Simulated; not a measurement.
Records of electronic-structure calculations.

```
! title: TlMo, from a guessed structure to a relaxed one
! method: DFT, PBEsol, plane-wave PAW, files of the set soft_1, scalar-relativistic, no spin, cell and ions relaxed at zero pressure; PAW set soft_1 (and 1 further level or step)
! program: unnamed code
! settings of one run: cutoff 420 eV, 9×9×5 k-mesh, Fermi-Dirac occupations, smearing width 0.05 eV, PAW set soft 1
! cost: 2 runs, 5 s in all on 4 threads of Intel Xeon Platinum 8559C (Emerald Rapids), shared host (the runs of this entry)
! notes: Bands cross the Fermi level, so it is a metal or semimetal at this level. The electron count is odd, which forces that without spin polarisation or a larger cell. Spin-orbit coupling is left out, which can matter for elements this heavy. The runs have no spin, and magnetism wasn’t tested.
! space group, relaxed: P-6m2
! conventional cell: a = 3.036, b = 3.036, c = 4.662 Å; α = 90.0°, β = 90.0°, γ = 120.0°
! volume per atom: 18.61 Å³ (guess 24.92)
CELL_PARAMETERS angstrom
3.03582 0.00000 0.00000
-1.51791 2.62910 0.00000
0.00000 0.00000 4.66220
ATOMIC_POSITIONS crystal
Tl 0.00000 0.00000 0.00000
Mo 0.33333 0.66667 0.50000
```

[Logs are printed without paths, hosts, clocks, repeated set-up lines and the standing remarks that a program may print on its own settings, such as how far it seeks lower states.]

[Hosts, paths, dates, database ids (printed as entryN), source tags and the programs' standing remarks are cut or masked in the printed files.]
